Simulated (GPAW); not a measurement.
## In2Te2 monolayer: work function by functional and basis

Aim: the work function of both faces of In2Te2 monolayer, and its spread over functionals and bases. Where a layer proves gapped, the work function hangs on where the smearing puts the Fermi level, and the band edges take its place.

Calculated with GPAW 26.7.0; GPAW, PAW setups; layer in a repeated cell with vacuum, relaxation of atoms and in-plane cell, in the first sound run; inputs show where later runs differ.

## Step 1: The starting structure

The cell holds 4 atoms: 2 Te and 2 In. Cell: a = 4.415 Å, b = 4.415 Å, c = 21.299 Å, α = 90.0°, β = 90.0°, γ = 120.0°. Vacuum lies along c.

## Step 2: Relaxation

The atoms are relaxed first, since the surface dipole, and with it the work function, follows the positions of the outer layers.

The input, run.py:

```python
import json
import numpy as np
from ase import Atoms
from ase.filters import FrechetCellFilter
from ase.optimize import BFGS
from gpaw import GPAW, PW

slab = Atoms(
    ['Te', 'In', 'In', 'Te'],
    positions=[
        [-0.00000, 2.54889, 8.00000],
        [0.00000, 0.00000, 9.22967],
        [0.00000, 0.00000, 12.06967],
        [-0.00000, 2.54889, 13.29933]],
    cell=[[4.4148, 0.0, 0.0], [-2.2074, 3.82333, 0.0], [0.0, 0.0, 21.2993]],
    pbc=[True, True, True])

slab.calc = GPAW(mode=PW(600), xc='PBE', kpts={'size': (9, 9, 1), 'gamma': True},
                 occupations={'name': 'fermi-dirac', 'width': 0.05}, nbands='160%',
                 convergence={'density': 1e-05}, maxiter=200,
                 symmetry={'tolerance': 1e-3}, txt='slab.txt')
result = {}
# The in-plane cell is free; stress needs a cell that repeats along all three vectors
path = []
opt = BFGS(FrechetCellFilter(slab, mask=[1, 1, 0, 0, 0, 1]), maxstep=0.2)
opt.attach(lambda: path.append((slab.get_potential_energy(), slab.positions.tolist(), slab.get_forces().tolist())))
result['relaxed'] = bool(opt.run(fmax=0.02, steps=45))
result['path'] = path
result['cell'] = slab.cell.tolist()
print('in-plane lattice', slab.cell.cellpar().round(4)[[0, 1, 5]])
energy = slab.get_potential_energy()
fermi = slab.calc.get_fermi_level()
v = slab.calc.get_electrostatic_potential().mean((0, 1)) - fermi
n = slab.calc.get_pseudo_density().mean((0, 1))
L = slab.cell[2, 2]
z = np.arange(len(v)) * L / len(v)
low, high = slab.positions[:, 2].min(), slab.positions[:, 2].max()
below, above = np.interp([low - 5.8, high + 5.8], z, v)
slopes = [np.interp(x, z, np.gradient(v, z)) for x in (low - 5.8, high + 5.8)]
eps = np.array([[slab.calc.get_eigenvalues(k, s) for k in range(len(slab.calc.get_ibz_k_points()))]
                for s in range(slab.calc.get_number_of_spins())]) - fermi
top, bottom = eps[eps < 0].max(), eps[eps > 0].min()
dipole = slab.get_dipole_moment()[2]
print(f'energy {energy:.4f} eV, Fermi level {fermi:.4f} eV, dipole {dipole:.5f} e A')
print(f'potential 5.8 A off the faces, from the Fermi level: lower {below:.4f} eV, upper {above:.4f} eV')
print(f'slope of the potential there: lower {slopes[0]:.5f}, upper {slopes[1]:.5f} eV/A')
print(f'nearest levels on the mesh: {top:.4f} and {bottom:.4f} eV')
print('magnetic moment', round(slab.get_magnetic_moment(), 3))
result.update(energy=energy, fermi=fermi, dipole=dipole, below=below, above=above, slopes=slopes, edges=[top, bottom],
              z=z.tolist(), v=v.tolist(), n=n.tolist(), positions=slab.positions.tolist(),
              forces=slab.get_forces(apply_constraint=False).tolist(), moments=slab.get_magnetic_moments().tolist())
json.dump(result, open('result.json', 'w'))
```

Started as:

```bash
OMP_NUM_THREADS=1 OPENBLAS_NUM_THREADS=1 python run.py
```

The program printed:

```text
Step          Energy          fmax
BFGS:    0      -13.272230        0.700777
BFGS:    1      -13.296826        0.527101
BFGS:    2      -13.333263        0.178919
BFGS:    3      -13.335015        0.173733
BFGS:    4      -13.357545        0.111813
BFGS:    5      -13.358075        0.094095
BFGS:    6      -13.358630        0.070474
BFGS:    7      -13.359426        0.081272
BFGS:    8      -13.360150        0.057582
BFGS:    9      -13.360424        0.017347
in-plane lattice [  4.3659   4.3659 120.    ]
energy -13.3604 eV, Fermi level -0.9233 eV, dipole -0.00010 e A
potential 5.8 A off the faces, from the Fermi level: lower 4.6764 eV, upper 4.6753 eV
slope of the potential there: lower 0.00031, upper 0.00023 eV/A
nearest levels on the mesh: -0.7463 and 0.6367 eV
magnetic moment 0.0
```

It took 10 min on 1 thread of Arm Neoverse V2, shared host; peak memory 0.51 GiB.

Numbers from this step:

- dipole along the normal: -9.90e-5 e·Å
- levels nearest the Fermi level on the mesh: -0.7463, 0.6367 eV from the Fermi level

The electrostatic potential energy of an electron (without an applied field's), less the Fermi level, planar mean oscillates, so the rows of the table below give means over windows of 1 Å about each position, cut where the curve ends. Its maxima inside the range that stand out by 2 % of the span (Å: eV): 8.6: -6.21, 10.6: 2.47, 12.7: -6.21. Its minima: 7.9: -13.0, 9.2: -10.7, 12.1: -10.7, 13.4: -13.0.

Table of electrostatic potential energy of an electron (without an applied field's), less the Fermi level, planar mean by z; means over each step:

| z (Å) | electrostatic potential energy of an electron (without an applied field's), less the Fermi level, planar mean (eV) |
| --- | --- |
| 0 | 4.68 |
| 1 | 4.68 |
| 2 | 4.68 |
| 3 | 4.68 |
| 4 | 4.68 |
| 5 | 4.65 |
| 6 | 4.32 |
| 7 | -0.279 |
| 8 | -10.4 |
| 9 | -8.55 |
| 10 | -1.34 |
| 11 | 1.04 |
| 12 | -8.25 |
| 13 | -9.15 |
| 14 | -4.37 |
| 15 | 3.87 |
| 16 | 4.62 |
| 17 | 4.67 |
| 18 | 4.67 |
| 19 | 4.68 |
| 20 | 4.68 |
| 21 | 4.68 |

The pseudo valence density, planar mean by z:

| z (Å) | pseudo valence density, planar mean (e/Å³) |
| --- | --- |
| 4.0 | 4.6e-5 |
| 4.5 | 1.8e-4 |
| 5.0 | 7.1e-4 |
| 5.5 | 0.00283 |
| 6.0 | 0.0113 |
| 6.5 | 0.0429 |
| 7.0 | 0.137 |
| 7.5 | 0.184 |
| 8.0 | 0.134 |
| 8.5 | 0.331 |
| 9.0 | 0.668 |
| 9.5 | 0.579 |
| 10.0 | 0.149 |
| 10.5 | 0.0695 |
| 11.0 | 0.0846 |
| 11.5 | 0.249 |
| 12.0 | 0.800 |
| 12.5 | 0.457 |
| 13.0 | 0.277 |
| 13.5 | 0.0978 |
| 14.0 | 0.200 |
| 14.5 | 0.0893 |
| 15.0 | 0.0251 |
| 15.5 | 0.00636 |
| 16.0 | 0.00160 |
| 16.5 | 4.1e-4 |
| 17.0 | 1.0e-4 |
| 17.5 | 2.7e-5 |

The relaxation lowered the energy of the cell by 0.0882 eV (energies extrapolated to zero smearing; the optimiser's log prints free energies). The largest force left on a free atom is 0.017 eV/Å.

## Step 3: The slab's potential

With the geometry fixed, the planar mean of the potential gives the vacuum level on each side.

This step: GPAW, PAW setups; slab in vacuum (GPAW 26.7.0).

The cell differs from the one that the last finished run ended in (c 21.299 → 21.585 Å).

run.py: that of step 2 with these lines changed.

```diff
@@ -3,4 +3,2 @@
 from ase import Atoms
-from ase.filters import FrechetCellFilter
-from ase.optimize import BFGS
 from gpaw import GPAW, PW
@@ -10,22 +8,15 @@
     positions=[
-        [-0.00000, 2.54889, 8.00000],
-        [0.00000, 0.00000, 9.22967],
-        [0.00000, 0.00000, 12.06967],
-        [-0.00000, 2.54889, 13.29933]],
-    cell=[[4.4148, 0.0, 0.0], [-2.2074, 3.82333, 0.0], [0.0, 0.0, 21.2993]],
-    pbc=[True, True, True])
+        [-0.00000, 2.52067, 8.00000],
+        [-0.00000, 0.00000, 9.38422],
+        [0.00000, 0.00000, 12.20074],
+        [0.00000, 2.52067, 13.58494]],
+    cell=[[4.36592, -0.0, 0.0], [-2.18296, 3.781, 0.0], [0.0, 0.0, 21.5849]],
+    pbc=[True, True, False])
 
-slab.calc = GPAW(mode=PW(600), xc='PBE', kpts={'size': (9, 9, 1), 'gamma': True},
+slab.calc = GPAW(mode=PW(400), xc='PBE', kpts={'size': (9, 9, 1), 'gamma': True},
                  occupations={'name': 'fermi-dirac', 'width': 0.05}, nbands='160%',
                  convergence={'density': 1e-05}, maxiter=200,
+                 poissonsolver={'dipolelayer': 'xy'},
                  symmetry={'tolerance': 1e-3}, txt='slab.txt')
 result = {}
-# The in-plane cell is free; stress needs a cell that repeats along all three vectors
-path = []
-opt = BFGS(FrechetCellFilter(slab, mask=[1, 1, 0, 0, 0, 1]), maxstep=0.2)
-opt.attach(lambda: path.append((slab.get_potential_energy(), slab.positions.tolist(), slab.get_forces().tolist())))
-result['relaxed'] = bool(opt.run(fmax=0.02, steps=45))
-result['path'] = path
-result['cell'] = slab.cell.tolist()
-print('in-plane lattice', slab.cell.cellpar().round(4)[[0, 1, 5]])
 energy = slab.get_potential_energy()
```

The program printed:

```text
energy -13.0526 eV, Fermi level -0.9736 eV, dipole 0.00009 e A
potential 5.8 A off the faces, from the Fermi level: lower 4.6814 eV, upper 4.6732 eV
slope of the potential there: lower 0.00001, upper -0.00001 eV/A
nearest levels on the mesh: -0.7442 and 0.6346 eV
magnetic moment 0.0
```

It took 42 s on 1 thread; peak memory 0.25 GiB.

Numbers from this step:

```yaml
dipole_along_the_normal: 9.21e-5 e·Å
levels_nearest_the_fermi_level_on_the_mesh: -0.7442, 0.6346 eV from the Fermi level
upper_work_function: 4.673 eV
lower_work_function: 4.681 eV
upper_ionisation_energy: 5.417 eV
```

The electrostatic potential energy of an electron (without an applied field's), less the Fermi level, planar mean by z:

| z (Å) | electrostatic potential energy of an electron (without an applied field's), less the Fermi level, planar mean (eV) |
| --- | --- |
| 0.0 | 4.68 |
| 0.5 | 4.68 |
| 1.0 | 4.68 |
| 1.5 | 4.68 |
| 2.0 | 4.68 |
| 2.5 | 4.68 |
| 3.0 | 4.68 |
| 3.5 | 4.68 |
| 4.0 | 4.68 |
| 4.5 | 4.68 |
| 5.0 | 4.67 |
| 5.5 | 4.64 |
| 6.0 | 4.50 |
| 6.5 | 3.98 |
| 7.0 | 1.94 |
| 7.5 | -4.78 |
| 8.0 | -12.9 |
| 8.5 | -7.71 |
| 9.0 | -7.82 |
| 9.5 | -9.95 |
| 10.0 | -2.17 |
| 10.5 | 1.93 |
| 11.0 | 2.20 |
| 11.5 | -1.09 |
| 12.0 | -8.89 |
| 12.5 | -8.73 |
| 13.0 | -6.90 |
| 13.5 | -12.9 |
| 14.0 | -6.54 |
| 14.5 | 1.23 |
| 15.0 | 3.79 |
| 15.5 | 4.45 |
| 16.0 | 4.62 |
| 16.5 | 4.66 |
| 17.0 | 4.67 |
| 17.5 | 4.67 |
| 18.0 | 4.67 |
| 18.5 | 4.67 |
| 19.0 | 4.67 |
| 19.5 | 4.67 |
| 20.0 | 4.67 |
| 20.5 | 4.67 |
| 21.0 | 4.67 |

Pseudo valence density, planar mean against z:

| z (Å) | pseudo valence density, planar mean (e/Å³) |
| --- | --- |
| 0.00 | 0 |
| 0.65 | 0 |
| 1.08 | 0 |
| 1.73 | 8.5e-7 |
| 2.37 | 0 |
| 2.81 | 0 |
| 3.45 | 7.6e-6 |
| 4.10 | 4.0e-5 |
| 4.53 | 1.3e-4 |
| 5.18 | 7.7e-4 |
| 5.83 | 0.00462 |
| 6.26 | 0.0152 |
| 6.91 | 0.0819 |
| 7.55 | 0.202 |
| 7.99 | 0.0899 |
| 8.63 | 0.330 |
| 9.28 | 0.818 |
| 9.71 | 0.477 |
| 10.36 | 0.0940 |
| 11.01 | 0.0715 |
| 11.66 | 0.248 |
| 12.09 | 0.783 |
| 12.74 | 0.388 |
| 13.38 | 0.163 |
| 13.81 | 0.140 |
| 14.46 | 0.132 |
| 15.11 | 0.0274 |
| 15.54 | 0.00839 |
| 16.19 | 0.00140 |
| 16.84 | 2.4e-4 |
| 17.27 | 7.2e-5 |
| 17.92 | 1.2e-5 |
| 18.56 | 2.8e-6 |
| 18.99 | 1.4e-6 |
| 19.64 | 0 |
| 20.29 | 0 |
| 20.72 | 0 |
| 21.37 | 0 |

The layer is gapped, so the Fermi level lies somewhere inside the gap, set by smearing and numerics, and these work functions are no property of the material; the band edges below the vacuum level are. The potential is flat to 6.1e-6 eV/Å where it is read, so the vacuum is wide enough.

## Step 4: Self-consistent run: xc = "LDA"

The same geometry under LDA, to see how far the functional moves the levels against the vacuum.

run.py: that of step 3 with these lines changed.

```diff
@@ -15,3 +15,3 @@
 
-slab.calc = GPAW(mode=PW(400), xc='PBE', kpts={'size': (9, 9, 1), 'gamma': True},
+slab.calc = GPAW(mode=PW(400), xc='LDA', kpts={'size': (9, 9, 1), 'gamma': True},
                  occupations={'name': 'fermi-dirac', 'width': 0.05}, nbands='160%',
```

The program printed:

```text
energy -15.1980 eV, Fermi level -1.3024 eV, dipole 0.00009 e A
potential 5.8 A off the faces, from the Fermi level: lower 4.9747 eV, upper 4.9665 eV
slope of the potential there: lower 0.00001, upper -0.00001 eV/A
nearest levels on the mesh: -0.6746 and 0.5624 eV
magnetic moment 0.0
```

The job ended after 41 s (1 thread; peak memory 0.24 GiB).

Numbers from this step:

| Item | Value |
| --- | --- |
| dipole along the normal | 8.74e-5 e·Å |
| levels nearest the Fermi level on the mesh | -0.6746, 0.5624 eV from the Fermi level |
| upper work function | 4.967 eV |
| lower work function | 4.975 eV |
| upper ionisation energy | 5.641 eV |

The electrostatic potential energy of an electron (without an applied field's), less the Fermi level, planar mean oscillates, so the rows of the table below give means over windows of 1 Å about each position, cut where the curve ends. Its maxima inside the range that stand out by 2 % of the span (Å: eV): 8.7: -5.80, 10.8: 2.90, 12.8: -5.80. Its minima: 8.0: -12.6, 9.4: -10.2, 12.2: -10.2, 13.6: -12.6.

Electrostatic potential energy of an electron (without an applied field's), less the Fermi level, planar mean against z; means over each step:

| z (Å) | electrostatic potential energy of an electron (without an applied field's), less the Fermi level, planar mean (eV) |
| --- | --- |
| 0 | 4.97 |
| 1 | 4.97 |
| 2 | 4.97 |
| 3 | 4.97 |
| 4 | 4.97 |
| 5 | 4.96 |
| 6 | 4.74 |
| 7 | 1.45 |
| 8 | -9.84 |
| 9 | -7.89 |
| 10 | -2.50 |
| 11 | 2.04 |
| 12 | -6.97 |
| 13 | -8.07 |
| 14 | -6.11 |
| 15 | 3.78 |
| 16 | 4.89 |
| 17 | 4.96 |
| 18 | 4.97 |
| 19 | 4.97 |
| 20 | 4.97 |
| 21 | 4.97 |

The pseudo valence density, planar mean oscillates, so the rows of the table below give means over windows of 1.73 Å about each position, cut where the curve ends. Its maxima inside the range that stand out by 2 % of the span (Å: e/Å³): 7.6: 0.202, 9.3: 0.815, 12.3: 0.815, 14.0: 0.202. Its minima: 8.0: 0.0884, 10.8: 0.0651, 13.6: 0.0884.

Pseudo valence density, planar mean against z; means over each step:

z (Å), pseudo valence density, planar mean (e/Å³) and a bar:
```
     2.59      0.000 
     4.32      0.000 
     6.05      0.019 #
     7.78      0.176 ############
     9.51      0.452 ##############################
    11.24      0.211 ##############
    12.97      0.378 #########################
    14.70      0.093 ######
    16.43      0.002 
    18.16      0.000
```

Force by atom:

| atom | x (eV/Å) | y (eV/Å) | z (eV/Å) | size |
| --- | --- | --- | --- | --- |
| Te1 | 0.000 | 0.000 | 0.450 | 0.450 |
| In2 | 0.000 | 0.000 | -0.035 | 0.035 |
| In3 | 0.000 | 0.000 | 0.035 | 0.035 |
| Te4 | 0.000 | 0.000 | -0.450 | 0.450 |

The highest filled level lies 0.675 eV under the Fermi level, so the ionisation energy from the upper face is 4.967 + 0.675 = 5.641 eV, against 5.417 eV in the base run.

## Step 5: Self-consistent run: xc = "revPBE"

The same geometry under revPBE, to see how far the functional moves the levels against the vacuum.

run.py: that of step 4 with these lines changed.

```diff
@@ -15,3 +15,3 @@
 
-slab.calc = GPAW(mode=PW(400), xc='LDA', kpts={'size': (9, 9, 1), 'gamma': True},
+slab.calc = GPAW(mode=PW(400), xc='revPBE', kpts={'size': (9, 9, 1), 'gamma': True},
                  occupations={'name': 'fermi-dirac', 'width': 0.05}, nbands='160%',
```

The program printed:

```text
energy -12.0413 eV, Fermi level -0.8605 eV, dipole 0.00009 e A
potential 5.8 A off the faces, from the Fermi level: lower 4.5697 eV, upper 4.5615 eV
slope of the potential there: lower 0.00000, upper -0.00000 eV/A
nearest levels on the mesh: -0.7715 and 0.6645 eV
magnetic moment 0.0
```

Wall time 42 s (1 thread); peak memory 0.25 GiB.

This step gave:

```
dipole along the normal                    : 9.30e-5 e·Å
levels nearest the Fermi level on the mesh : -0.7715, 0.6645 eV from the Fermi level
upper work function                        : 4.562 eV
lower work function                        : 4.570 eV
upper ionisation energy                    : 5.333 eV
```

The highest filled level lies 0.772 eV under the Fermi level, so the ionisation energy from the upper face is 4.562 + 0.772 = 5.333 eV, against 5.417 eV in the base run.

## Step 6: Self-consistent run: xc = "RPBE"

The same geometry under RPBE, to see how far the functional moves the levels against the vacuum.

run.py: that of step 5 with these lines changed.

```diff
@@ -15,3 +15,3 @@
 
-slab.calc = GPAW(mode=PW(400), xc='revPBE', kpts={'size': (9, 9, 1), 'gamma': True},
+slab.calc = GPAW(mode=PW(400), xc='RPBE', kpts={'size': (9, 9, 1), 'gamma': True},
                  occupations={'name': 'fermi-dirac', 'width': 0.05}, nbands='160%',
```

The program printed:

```text
energy -11.8824 eV, Fermi level -0.8465 eV, dipole 0.00009 e A
potential 5.8 A off the faces, from the Fermi level: lower 4.5701 eV, upper 4.5620 eV
slope of the potential there: lower 0.00000, upper -0.00000 eV/A
nearest levels on the mesh: -0.7781 and 0.6706 eV
magnetic moment 0.0
```

Wall time 43 s (1 thread); peak memory 0.25 GiB.

Numbers from this step:

| Property | Result |
| --- | --- |
| dipole along the normal | 9.35e-5 e·Å |
| levels nearest the Fermi level on the mesh | -0.7781, 0.6706 eV from the Fermi level |
| upper ionisation energy | 5.340 eV |

The highest filled level lies 0.778 eV under the Fermi level, so the ionisation energy from the upper face is 4.562 + 0.778 = 5.340 eV, against 5.417 eV in the base run.

## Step 7: OptPBE vdW: xc = "optPBE-vdW"

The same geometry under optPBE-vdW, to see how far the functional moves the levels against the vacuum (the van der Waals functionals take revPBE setups).

run.py: that of step 6 with these lines changed.

```diff
@@ -15,3 +15,3 @@
 
-slab.calc = GPAW(mode=PW(400), xc='RPBE', kpts={'size': (9, 9, 1), 'gamma': True},
+slab.calc = GPAW(mode=PW(400), xc='optPBE-vdW', kpts={'size': (9, 9, 1), 'gamma': True},
                  occupations={'name': 'fermi-dirac', 'width': 0.05}, nbands='160%',
```

The program printed:

```text
energy -73.2193 eV, Fermi level -1.1173 eV, dipole 0.00009 e A
potential 5.8 A off the faces, from the Fermi level: lower 4.8982 eV, upper 4.8900 eV
slope of the potential there: lower -0.00001, upper 0.00001 eV/A
nearest levels on the mesh: -0.7427 and 0.6290 eV
magnetic moment 0.0
```

Run time: 47 s. Hardware: 1 thread; peak memory 0.47 GiB.

Numbers from this step:

```yaml
dipole_along_the_normal: 9.18e-5 e·Å
levels_nearest_the_fermi_level_on_the_mesh: -0.7427, 0.6290 eV from the Fermi level
upper_work_function: 4.890 eV
lower_work_function: 4.898 eV
upper_ionisation_energy: 5.633 eV
```

The highest filled level lies 0.743 eV under the Fermi level, so the ionisation energy from the upper face is 4.890 + 0.743 = 5.633 eV, against 5.417 eV in the base run.

## Step 8: Self-consistent run: xc = "vdW-DF2"

The same geometry under vdW-DF2, to see how far the functional moves the levels against the vacuum (the van der Waals functionals take revPBE setups).

run.py: that of step 7 with these lines changed.

```diff
@@ -15,3 +15,3 @@
 
-slab.calc = GPAW(mode=PW(400), xc='optPBE-vdW', kpts={'size': (9, 9, 1), 'gamma': True},
+slab.calc = GPAW(mode=PW(400), xc='vdW-DF2', kpts={'size': (9, 9, 1), 'gamma': True},
                  occupations={'name': 'fermi-dirac', 'width': 0.05}, nbands='160%',
```

The program printed:

```text
energy -412.9866 eV, Fermi level -1.2253 eV, dipole 0.00009 e A
potential 5.8 A off the faces, from the Fermi level: lower 5.0718 eV, upper 5.0637 eV
slope of the potential there: lower -0.00012, upper 0.00012 eV/A
nearest levels on the mesh: -0.6959 and 0.5773 eV
magnetic moment 0.0
```

Wall time 49 s (1 thread); peak memory 0.47 GiB.

This step gave:

| Property | Result |
| --- | --- |
| dipole along the normal | 9.20e-5 e·Å |
| levels nearest the Fermi level on the mesh | -0.6959, 0.5773 eV from the Fermi level |
| upper work function | 5.064 eV |
| lower work function | 5.072 eV |
| upper ionisation energy | 5.760 eV |

The highest filled level lies 0.696 eV under the Fermi level, so the ionisation energy from the upper face is 5.064 + 0.696 = 5.760 eV, against 5.417 eV in the base run.

## Step 9: Real-space grid: mode = "fd"

A real-space grid is a second complete basis, so it checks the plane-wave result.

run.py: that of step 8 with these lines changed.

```diff
@@ -3,3 +3,3 @@
 from ase import Atoms
-from gpaw import GPAW, PW
+from gpaw import GPAW
 
@@ -15,3 +15,3 @@
 
-slab.calc = GPAW(mode=PW(400), xc='vdW-DF2', kpts={'size': (9, 9, 1), 'gamma': True},
+slab.calc = GPAW(mode='fd', h=0.18, xc='PBE', kpts={'size': (9, 9, 1), 'gamma': True},
                  occupations={'name': 'fermi-dirac', 'width': 0.05}, nbands='160%',
```

The program printed:

```text
energy -13.4791 eV, Fermi level -4.6764 eV, dipole 0.00071 e A
potential 5.8 A off the faces, from the Fermi level: lower 4.6805 eV, upper 4.6723 eV
slope of the potential there: lower -0.00002, upper 0.00002 eV/A
nearest levels on the mesh: -0.7468 and 0.6371 eV
magnetic moment 0.0
```

Elapsed: 2.2 min, on 1 thread; peak memory 0.7 GiB.

This step gave:

| Quantity | Value |
| --- | --- |
| dipole along the normal | 7.07e-4 e·Å |
| levels nearest the Fermi level on the mesh | -0.7468, 0.6371 eV from the Fermi level |
| upper work function | 4.672 eV |
| lower work function | 4.680 eV |
| upper ionisation energy | 5.419 eV |

The highest filled level lies 0.747 eV under the Fermi level, so the ionisation energy from the upper face is 4.672 + 0.747 = 5.419 eV, against 5.417 eV in the base run.

(Part 1 of 2 ends here.)

[Logs are printed without paths, hosts, clocks, repeated set-up lines and the standing remarks that a program may print on its own settings, such as how far it seeks lower states.]

[Hosts, paths, dates, database ids (printed as entryN), source tags and the programs' standing remarks are cut or masked in the printed files.]
